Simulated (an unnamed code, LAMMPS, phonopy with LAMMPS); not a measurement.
# KNaF2 (R-3m): what fitted potentials make of the phonons, part 2 of 5

Wanted: phonons and thermal properties of KNaF2 (R-3m) from fitted potentials, beside DFT.

unnamed code; DFT LDA, scalar-relativistic, plane waves, PAW (first level; the others are named where they enter).

So far. Step 4 (Relaxing the cell and atoms): Little changed from the start: no atom moved by 0.005 Å and no cell edge by 0.1 %. Step 5 (Tight relaxation): The pressure is down to 0.004 GPa, small enough for phonons.

The structure was built from a prototype and need not be the compound's stable phase.

## (6) Linear response in the unnamed code

Linear response needs no supercell and no finite shift, so it serves as the reference. The response to a field is asked too, for the Born charges and infrared strengths. Its interpolated bands hold the LO-TO term, so only solved modes are compared with the displaced cells.

input.yaml reads:

```yaml
crystal:
  lattice:
    - [1.6980147273, 0.9803492599, 5.6612461095]
    - [-1.6980147273, 0.9803492599, 5.6612461095]
    - [0.0, -1.9606985198, 5.6612461095]
  atoms:
    - { symbol: Na, position: [0.0, 0.0, 0.0] }
    - { symbol: K, position: [0.5, 0.5, 0.5] }
    - { symbol: F, position: [0.2608574479, 0.2608574479, 0.2608574479] }
    - { symbol: F, position: [0.7391425521, 0.7391425521, 0.7391425521] }
kpoints:
  mp_grid: { grid: [10, 10, 10] }
hamiltonian:
  xc: lda
scf:
  occupations: { method: fixed }
output:
  eigenvalues: true
phonons:
  method: dfpt
  qmesh: [2, 2, 2]
  temperatures: { t_max: 1000, t_step: 50 }
  qpath:
    path:
      - [[0.0, 0.0, 0.0], [0.5, 0.5, 0.5], [0.81334179, 0.18665821, 0.5]]
      - [[0.5, -0.18665821, 0.18665821], [0.5, 0.0, 0.0], [0.0, 0.0, 0.0], [0.3433291, -0.3433291, 0.0]]
      - [[0.6566709, 0.0, 0.3433291], [0.5, 0.0, 0.5], [0.0, 0.0, 0.0]]
    npoints: 12
```

Started as:

```console
$ dft run input.yaml --threads 2 --pin off --max-ram 5120MiB --backend cpu --events-out ev --progress --plain --runs-dir out
```

Numbers of over 12 decimals in the logs are rounded to 6 here.

Log:

```text
Warning: phonons: the dynamical matrix that this run interpolates holds no multipole term above the dipole-dipole one, and a site of this crystal is no centre of inversion, so its interpolated transverse optical and acoustic branches and sound speeds can stay off near Gamma, and the density of states and the thermodynamics with them. What a run solves at a wave vector of phonons.qpoints, Gamma apart, where the deck admits one, is free of this, and under fd what a larger phonons.supercell samples
[...]
Crystal: 4 atoms, lattice volume = 56.544 Å³
Basis set: ecut = 420 eV, 1105 PW (Γ), exchange–correlation on 90×90×90 points (8 copies of the dense FFT grid, shifted against one another)
Bands: 20, of which v1, the nominal top of the filled ones, is band 16 counted from 1 (15 counted from 0)
Symmetry: 12 space group operations
k-points: 116 of 1000
[...]
SCF iter   1: F=—  HF=-4555.783181 eV  |F-HF|=—  |Δ(HF+E_count)|=         —  Δρ=1.84e-2  dr2=1.38e-1  ethr=1.77e-3  ⟨swp⟩=4.3  Hψ=9902  notcnv=0  defer=111
[...]
SCF iter   8: F=-4555.737741 eV  HF=-4555.737741 eV  |F-HF|=7.28e-12  |Δ(HF+E_count)|=  1.07e-10  Δρ=1.99e-7  dr2=9.58e-12  ethr=1.00e-12  ⟨swp⟩=7.3  Hψ=12999  notcnv=0
SCF 1 converged in 8 iterations: F = -4555.737741 eV  dr2 = 9.58e-12
[...]
k-points: 282 of 1000 (irreducible under 2 space group operations, time reversal used)
[...]
SCF iter   5: F=-4555.737741 eV  HF=-4555.737741 eV  |F-HF|=3.46e-11  |Δ(HF+E_count)|=  4.82e-11  Δρ=3.56e-7  dr2=3.91e-11  ethr=1.00e-12  ⟨swp⟩=4.7  Hψ=20147  notcnv=0
SCF 2 converged in 5 iterations: F = -4555.737741 eV  dr2 = 3.91e-11
NSCF: frozen V_eff on 5 k-points
DFPT response loops at Γ: preconditioner auto → none (the input reference at scf.mixing.eps_inf says where Resta's filter doesn't serve); β = 0.50; Broyden in place of MSR1
[...]
DFPT response loops at q = (-0.5, -0.5, -0.5) (fractional): preconditioner auto → Resta (q_TF=auto, 2.481 Å⁻¹)  ε∞=3.1 (no band partly filled); β = 1.00, the filter's whole step (`scf.mixing.beta` (0.50) is not read by the response loops at its default; to damp them type it under 1.00, their step now; it binds the ground state too); Broyden in place of MSR1
SCF converged after 8 iterations
Free energy (F): -4555.737741 eV
[...]
Internal energy: -4555.737741 eV  (E = F + TS)
E sigma→0 (E₀):  -4555.737741 eV
Fermi energy:    1.772317 eV
[...]
--- Band table (eV; the first three rows and the last of 116) ---
  k-point 0: bands = [... 12 lower, 1.3265, 1.7029, 1.7029, 1.7723, 8.0760, 11.0798, 12.5445, 13.3137]
  k-point 1: bands = [... 12 lower, 1.3202, 1.5541, 1.6860, 1.7327, 8.4057, 11.2159, 12.2574, 13.4609]
  k-point 2: bands = [... 12 lower, 1.2722, 1.2970, 1.6360, 1.6484, 9.2498, 11.2766, 12.0877, 13.6792]
  k-point 115: bands = [... 12 lower, 1.5117, 1.5117, 1.5133, 1.5133, 9.5407, 10.0064, 11.5898, 13.3788]
--- Phonons (Γ-DFPT): 6 representative perturbations + reference (Σ response iterations 20) ---
  ASR residual: 1.409e-4 → 0.000e0 eV/Å²; symmetrization residual: 4.402e-6 eV/Å²
  ASR residual per site (eV/Å²): 1.20e-5 9.76e-5 1.41e-4 1.41e-4
  Γ frequencies (cm⁻¹): 0.00 0.00 0.00 152.28 152.28 200.41 200.41 228.72 228.72 238.17 263.80 302.53
  Unit cell's response to a homogeneous field, on a k mesh of 10×10×10: 2 representative field directions (Σ response iterations 15)
  ε∞ (high-frequency dielectric tensor):
        2.051692     0.000000     0.000000
       -0.000000     2.051692     0.000000
        0.000000    -0.000000     2.058128
  ε⁰ (static dielectric tensor): not given — the deck does not say what the cell's rigid motions are, and on a molecule in a box or a wire the rigid rotations would enter the sum over the modes at Γ. For a crystal or a slab, whose only rigid motions are the translations, set phonons.rigid_motions: translations.
  Born effective charges Z* (e; rows j = field, columns β = displacement):
    site 0:
         1.02942    0.00000    0.00000
         0.00000    1.02942   -0.00000
         0.00000   -0.00000    1.07727
    site 1:
         1.12578   -0.00000    0.00000
        -0.00000    1.12578    0.00000
         0.00000    0.00000    1.15379
    site 2:
        -1.07760   -0.00000   -0.00000
         0.00000   -1.07760   -0.00000
        -0.00000    0.00000   -1.11553
    site 3:
        -1.07760   -0.00000   -0.00000
         0.00000   -1.07760   -0.00000
        -0.00000    0.00000   -1.11553
  Z* charge neutrality: 6.303e-6 e pre-enforcement
  k-mesh period / interband length: 34.0 Å / 0.89 Å = 38.34 at k = (0.0000, 0.0000, 0.0000), direct gap 6.304 eV — 14 or more, which is no proof of convergence
  optical modes at Γ without the LO–TO term, one row a degenerate level:
      ω (cm⁻¹)  modes    IR ((D/Å)²/amu)
        152.28      2             0.0063
        200.41      2             0.0000
        228.72      2             9.2569
        238.17      1             4.7915
        263.80      1             0.1809
        302.53      1             0.0000
  optical modes at Γ + LO–TO along q̂ = [1.0000, 0.0000, 0.0000]:
      ω (cm⁻¹)  modes    IR ((D/Å)²/amu)
        152.28      1             0.0031
        152.33      1             0.0002
        200.41      2             0.0000
        228.72      1             4.6284
        238.17      1             4.7915
        263.80      1             0.1809
        302.53      1             0.0000
        370.74      1             4.6314
  optical modes at Γ + LO–TO along q̂ = [0.0000, 1.0000, 0.0000]:
      ω (cm⁻¹)  modes    IR ((D/Å)²/amu)
        152.28      1             0.0031
        152.33      1             0.0002
        200.41      2             0.0000
        228.72      1             4.6284
        238.17      1             4.7915
        263.80      1             0.1809
        302.53      1             0.0000
        370.74      1             4.6314
  optical modes at Γ + LO–TO along q̂ = [0.0000, 0.0000, 1.0000]:
      ω (cm⁻¹)  modes    IR ((D/Å)²/amu)
        152.28      2             0.0063
        200.41      2             0.0000
        228.72      2             9.2569
        262.77      1             0.0046
        302.53      1             0.0000
        385.22      1             4.9678
--- Phonons (arbitrary-q DFPT): 4 irreducible q on the 2×2×2 mesh ---
  q = [0.0000, 0.0000, 0.0000] (star 1, of the zone-centre solve; hermiticity 1.57e-6, symmetrization 9.54e-13): -0.00 0.00 0.00 152.28 152.28 200.41 200.41 228.72 228.72 238.17 263.80 302.53
  q = [0.0000, 0.0000, -0.5000] (star 3, 9 solved perturbations on 282 of 1000 k-point pairs; hermiticity 5.64e-7, symmetrization 5.02e-13): 100.12 144.25 152.41 161.48 195.34 220.84 224.98 227.67 244.00 244.18 276.36 281.34
  q = [0.0000, -0.5000, -0.5000] (star 3, 6 solved perturbations in 2358 linear systems a pass and spin channel, the states on 504 of 1000 k-point pairs; hermiticity 1.19e-6, symmetrization 1.28e-11): 104.16 106.24 152.95 160.04 197.32 208.10 215.40 240.92 240.98 246.20 281.54 293.29
[...]
sum rule: each row above includes the acoustic sum rule's correction from the zone centre's row sums; it moved no ω² by more than (1.42 cm⁻¹)²
  mesh force constants: q→R imaginary residual 1.27e-17; ASR residual 1.409e-4 → 0.000e0 eV/Å²; symmetrization residual 6.217e-15 eV/Å²
  interpolated dispersion: 88 rows × 12 modes
  density of states and harmonic sums: on the 22×22×22 q-mesh, interpolated from the force constants of a 2×2×2 supercell (with the dipole–dipole term)
  largest difference from the sums on the solved wave vectors: F 6.47e-2 eV, S 9.71e-5 and C_V 3.21e-5 eV/K
  zero-point energy: 0.150367 eV/cell   skipped modes (ω ≤ 0): 3   left out of the sums: 2.35e-5 of the cell's modes: C_V's classical limit lies that fraction below 3 k_B per atom; for a crystal, a wire or a layer, F and S can be off by more, and a phonons.interpolated_qmesh denser along its periods is the remedy for the sampling
```

The job ended after 13 min (2 threads of Arm Neoverse V2, shared host; peak memory 1.6 GiB).

Worked out from the results:

* sum-rule residual before enforcement: 1.41e-4 eV/Å²
* miss of the charge sum rule: 6.30e-6 e
* lowest frequency on the path: 0 cm⁻¹
* share of modes beyond 3i cm⁻¹ on the dense interpolated mesh: 0
* mean frequency: 202.1 cm⁻¹
* Debye temperature (second moment): 395 K
* logarithmic mean frequency: 189.8 cm⁻¹
* highest optical zone-centre mode (no LO-TO term): 302.5 cm⁻¹
* lowest optical zone-centre mode: 152.3 cm⁻¹
* mean high-frequency dielectric constant: 2.054
* largest Born charge in size (third of the trace): 1.135 e
* highest mode moved by the LO-TO term: 385.2 cm⁻¹
* lowest mode on the q mesh (acoustic ones at the zone centre apart): 88.71 cm⁻¹
* zero-point energy per atom: 37.59 meV

Frequencies (cm⁻¹) at each irreducible wavevector; negative means imaginary. Frequencies by wavevector:

```
 q (fractions)  star  mode 1  mode 2  mode 3  mode 4  mode 10  mode 11  mode 12
         0 0 0     1       0       0       0   152.3    238.2    263.8    302.5
      0 0 -0.5     3   100.1   144.2   152.4   161.5    244.2    276.4    281.3
   0 -0.5 -0.5     3   104.2   106.2   152.9     160    246.2    281.5    293.3
-0.5 -0.5 -0.5     1   88.71   88.71   107.1   107.1    221.6    355.3    366.6
```

No LO-TO term; unit eigenvectors of the mass-weighted matrix. Modes at Γ, with each element's share of the kinetic energy:

```
mode  frequency (cm⁻¹)  Na %  K %  F %
   1               0.0    23   39   38
   2               0.0    23   39   38
   3               0.0    23   39   38
   4             152.3    52   46    2
   5             152.3    52   46    2
   6             200.4     0    0  100
   7             200.4     0    0  100
   8             228.7    25   15   60
   9             228.7    25   15   60
  10             238.2    11   27   62
  11             263.8    66   34    0
  12             302.5     0    0  100
```

Displacements in mode 4 (152.3 cm⁻¹), the largest set to 1:
```
Na1  1.00  0.03  0.00
K2  -0.72 -0.02  0.00
F3   0.14  0.00  0.00
F4   0.14  0.00  0.00
```

Displacements in mode 7 (200.4 cm⁻¹), the largest set to 1:
```
Na1  0.00  0.00  0.00
K2   0.00  0.00  0.00
F3   1.00  0.49  0.00
F4  -1.00 -0.49  0.00
```

Transverse modes. Infrared lines, with heights relative to the strongest:

```
position (cm⁻¹)  label  IR intensity ((D/Å)²/amu), degenerate modes summed, relative
            152     Eu                                                           0.1
            200     Eg                                                           0.0
            229     Eu                                                           100
            238    A2u                                                            52
            264    A2u                                                           2.0
            302    A1g                                                           0.0
```

The lowest mode on the 2×2×2 mesh, acoustic ones at Γ apart, lies at 89 cm⁻¹.

## (7) Relaxing the cell, LAMMPS embedded-ion method (alkali halides)

A level has its own equilibrium cell, which is sought here. A fitted potential has no electrons, so forces cost next to nothing and the supercell can be larger; its curvature is only as good as its fit.

This step: embedded-ion method (alkali halides) interatomic potential (LAMMPS 22 Jul 2025).

relax.py reads:

```python
import os
import numpy as np
from ase.io import read, write
from ase.calculators.lammpslib import LAMMPSlib
from ase.constraints import FixSymmetry
from ase.optimize import BFGS
from ase.filters import FrechetCellFilter

def calculator(label):
    return LAMMPSlib(lmpcmds=['pair_style eim', 'pair_coeff * * Na K F ffield.eim Na K F'],
                     atom_types={'Na': 1, 'K': 2, 'F': 3}, lammps_header=['units metal', 'atom_style charge', 'atom_modify map array sort 0 0'], log_file=label + '.lammps', keep_alive=True)

atoms = read('POSCAR')
atoms.set_constraint(FixSymmetry(atoms, symprec=1e-3))
atoms.calc = calculator('relax')
opt = BFGS(FrechetCellFilter(atoms), trajectory='relax.traj')
if not opt.run(fmax=0.002, steps=80):
    raise RuntimeError('relaxation not converged')
print('cell', atoms.cell.cellpar().round(4), 'volume per atom', round(atoms.get_volume() / len(atoms), 4))
```

POSCAR reads:

```
Na K  F 
 1.0000000000000000
     1.6980147273281334    0.9803492599275042    5.6612461094899613
    -1.6980147273281334    0.9803492599275042    5.6612461094899613
     0.0000000000000000   -1.9606985198050353    5.6612461094986157
 Na  K   F  
   1   1   2
Direct
  0.0000000000000000 -0.0000000000000000  0.0000000000000000
  0.5000000000000000  0.5000000000000000  0.4999999999999999
  0.2608574479324360  0.2608574479324360  0.2608574479324360
  0.7391425520675643  0.7391425520675642  0.7391425520675643
```

Started as:

```console
$ python relax.py
```

Log:

```text
[clock times left out]
Step          Energy          fmax
BFGS:    0      -14.509035        2.259900
BFGS:    1      -14.698889        1.670309
BFGS:    2      -14.893216        0.678977
BFGS:    3      -14.922118        0.447503
BFGS:    4      -14.937934        0.427210
BFGS:    5      -14.952154        0.422447
[...]
BFGS:   11      -14.972262        0.036546
BFGS:   12      -14.972374        0.011084
BFGS:   13      -14.972385        0.000369
cell [ 5.9706  5.9706  5.9706 34.907  34.907  34.907 ] volume per atom 15.5555
```

Step by step:

```
step  energy less that of the first step (eV)  largest force (eV/Å)  volume (Å³)
   1                                   0.0000                1.3580        56.54
   2                                  -0.1899                0.6311        57.77
   3                                  -0.3842                0.3134        60.53
   4                                  -0.4131                0.4396        61.68
   5                                  -0.4289                0.3851        62.42
   6                                  -0.4431                0.1946        62.98
   7                                  -0.4505                0.0103        63.02
   8                                  -0.4536                0.1382        62.83
   9                                  -0.4555                0.1784        62.63
  10                                  -0.4590                0.1754        62.31
  11                                  -0.4621                0.0997        62.14
  12                                  -0.4632                0.0152        62.11
  13                                  -0.4633                0.0064        62.19
  14                                  -0.4633                0.0004        62.22
```

```
conventional cell, symmetrised  before   after   change
                         a (Å)   3.396   3.582   +5.5 %
                         b (Å)   3.396   3.582   +5.5 %
                         c (Å)  16.984  16.803   -1.1 %
              volume (Å³/atom)   14.14   15.56  +10.0 %
```

The atoms that moved most (Å, as changes of fractional coordinates times the final cell):

```
atom     dx     dy      dz  length
  F4  0.000  0.000  -0.027   0.027
  F3  0.000  0.000   0.027   0.027
```

Final coordinates:

```xyz
4
Lattice="1.7908 1.0339 5.6011 -1.7908 1.0339 5.6011 0.0000 -2.0678 5.6011" Properties=species:S:1:pos:R:3 pbc="T T T"
Na    0.0000    0.0000    0.0000
K     0.0000    0.0000    8.4016
F     0.0000    0.0000    4.4102
F     0.0000    0.0000   12.3931
```

Worked out from the results:

- volume per atom: 15.56 Å³

Its volume is 10.0 % above that of the first level.

## (8) Displaced cells, LAMMPS embedded-ion method (alkali halides) (own cell)

Moving one atom of a 3×3×3 supercell by 0.02 Å and reading all forces gives a row of force constants; symmetry keeps the number of cells small.

forces.py reads:

```python
import os
import numpy as np
from ase.io import read, write
from ase.calculators.lammpslib import LAMMPSlib
from glob import glob

def calculator(label):
    return LAMMPSlib(lmpcmds=['pair_style eim', 'pair_coeff * * Na K F ffield.eim Na K F'],
                     atom_types={'Na': 1, 'K': 2, 'F': 3}, lammps_header=['units metal', 'atom_style charge', 'atom_modify map array sort 0 0'], log_file=label + '.lammps', keep_alive=True)

forces = []
for name in sorted(glob('POSCAR-*')):
    atoms = read(name, format='vasp')
    atoms.calc = calculator(name.replace('POSCAR', 'disp'))
    forces.append(atoms.get_forces())
    print(name, 'energy', round(atoms.get_potential_energy(), 6), 'eV  largest force', round(float(abs(forces[-1]).max()), 5), 'eV/A', flush=True)
np.save('forces.npy', np.array(forces))
```

POSCAR reads:

```
Na K  F 
 1.0000000000000000
     1.7907726207839687    1.0339030713337041    5.6010989969235085
    -1.7907726207839709    1.0339030713337052    5.6010989969235085
     0.0000000000000000   -2.0678060926674067    5.6010990061529746
 Na  K   F  
   1   1   2
Direct
  0.0000000000000000 -0.0000000000000000 -0.0000000000000000
  0.5000000000000001  0.5000000000000001  0.5000000000000000
  0.2624615000000000  0.2624615000000001  0.2624615000000000
  0.7375385000000002  0.7375385000000000  0.7375385000000000
```

displace.py reads:

```python
import phonopy
from phonopy.interface.calculator import read_crystal_structure, write_supercells_with_displacements

cell, info = read_crystal_structure('POSCAR', interface_mode='vasp')
ph = phonopy.Phonopy(cell, supercell_matrix=[3, 3, 3], primitive_matrix='P')
ph.generate_displacements(distance=0.02)
write_supercells_with_displacements('vasp', ph.supercell, ph.supercells_with_displacements)
ph.save('phonopy_disp.yaml')
print(len(ph.supercells_with_displacements), 'displaced supercells of', len(ph.supercell), 'atoms')
```

Started as:

```console
$ python displace.py
$ python forces.py
```

Log:

```text
POSCAR-001 energy -404.251642 eV  largest force 0.26894 eV/A
POSCAR-002 energy -404.249832 eV  largest force 0.42082 eV/A
POSCAR-003 energy -404.251962 eV  largest force 0.23026 eV/A
POSCAR-004 energy -404.25189 eV  largest force 0.23871 eV/A
```

The largest force components lie between 0.23 and 0.42 eV/Å.

(Continued in part 3 of 5.)

[Host names and launcher messages were left out of these logs when they were recorded.]

[Logs are printed without paths, hosts, clocks, repeated set-up lines and the standing remarks that a program may print on its own settings, such as how far it seeks lower states.]

[Hosts, paths, dates, database ids (printed as entryN), source tags and the programs' standing remarks are cut or masked in the printed files.]
